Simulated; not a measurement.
Consider RuBr2 (1T sheet).

The cell holds 3 atoms: 1 Ru and 2 Br. Cell: a = 3.778 Å, b = 3.778 Å, c = 30.253 Å, α = 90.0°, β = 90.0°, γ = 120.0°. Vacuum lies along c.

```
Ru Br
1.0
     0.00000    2.67170    2.67170
     2.67170   -2.67170    0.00000
    17.46662   17.46662  -17.46662
Ru Br
1 2
Direct
  0.00000 0.00000 0.31776
  0.33333 0.66667 0.36111
  0.66667 0.33333 0.27442
```

The structure was relaxed with PBE. The structure was generated from a model, not taken from a measurement. The runs that relaxed it are not among those shown. The program's search for lower electronic states was switched off, so nothing shows that the state found is the lowest. PAW set soft_2, made with PBE.

A constrained-RPA run (non-magnetic PBE; Ru t2g + anion p, bands v9 to v1, 6×6×1 mesh, medium accuracy) builds 9 functions on bands 6.4 eV wide, with 18.0 electrons in the window. The bare on-site interaction is 14.5 eV and the bare J 0.57 eV.

Question: Estimate U, U′ and J.

On the Ru t2g shell, U = 3.07 eV (21 % of the bare value), U′ = 2.27 eV, J = 0.38 eV.

The parent state is non-magnetic and the interaction static (zero frequency); U depends on the window and the orbitals, so it belongs to this model alone. A window that holds the anion p bands defines a model with explicit ligands; its U belongs to that model and is not the U of DFT+U.

The run (SCF and constrained RPA, PBE, RuBr2, 3 atoms, k-mesh 6×6×1, cutoff 420 eV, screening k-mesh 6×6×1) took 7.8 min on 4 threads of Arm Neoverse V1, shared host.

[Paths, hosts, dates, memory and timing lines, banners, echoed tables and standing remarks are left out of the program output.]

[Logs are printed without paths, hosts, clocks, repeated set-up lines and the standing remarks that a program may print on its own settings, such as how far it seeks lower states.]

[Runs of the session that timed out or met a known fault of the program may be left out.]

[Hosts, paths, dates, database ids (printed as entryN), source tags and the programs' standing remarks are cut or masked in the printed files.]
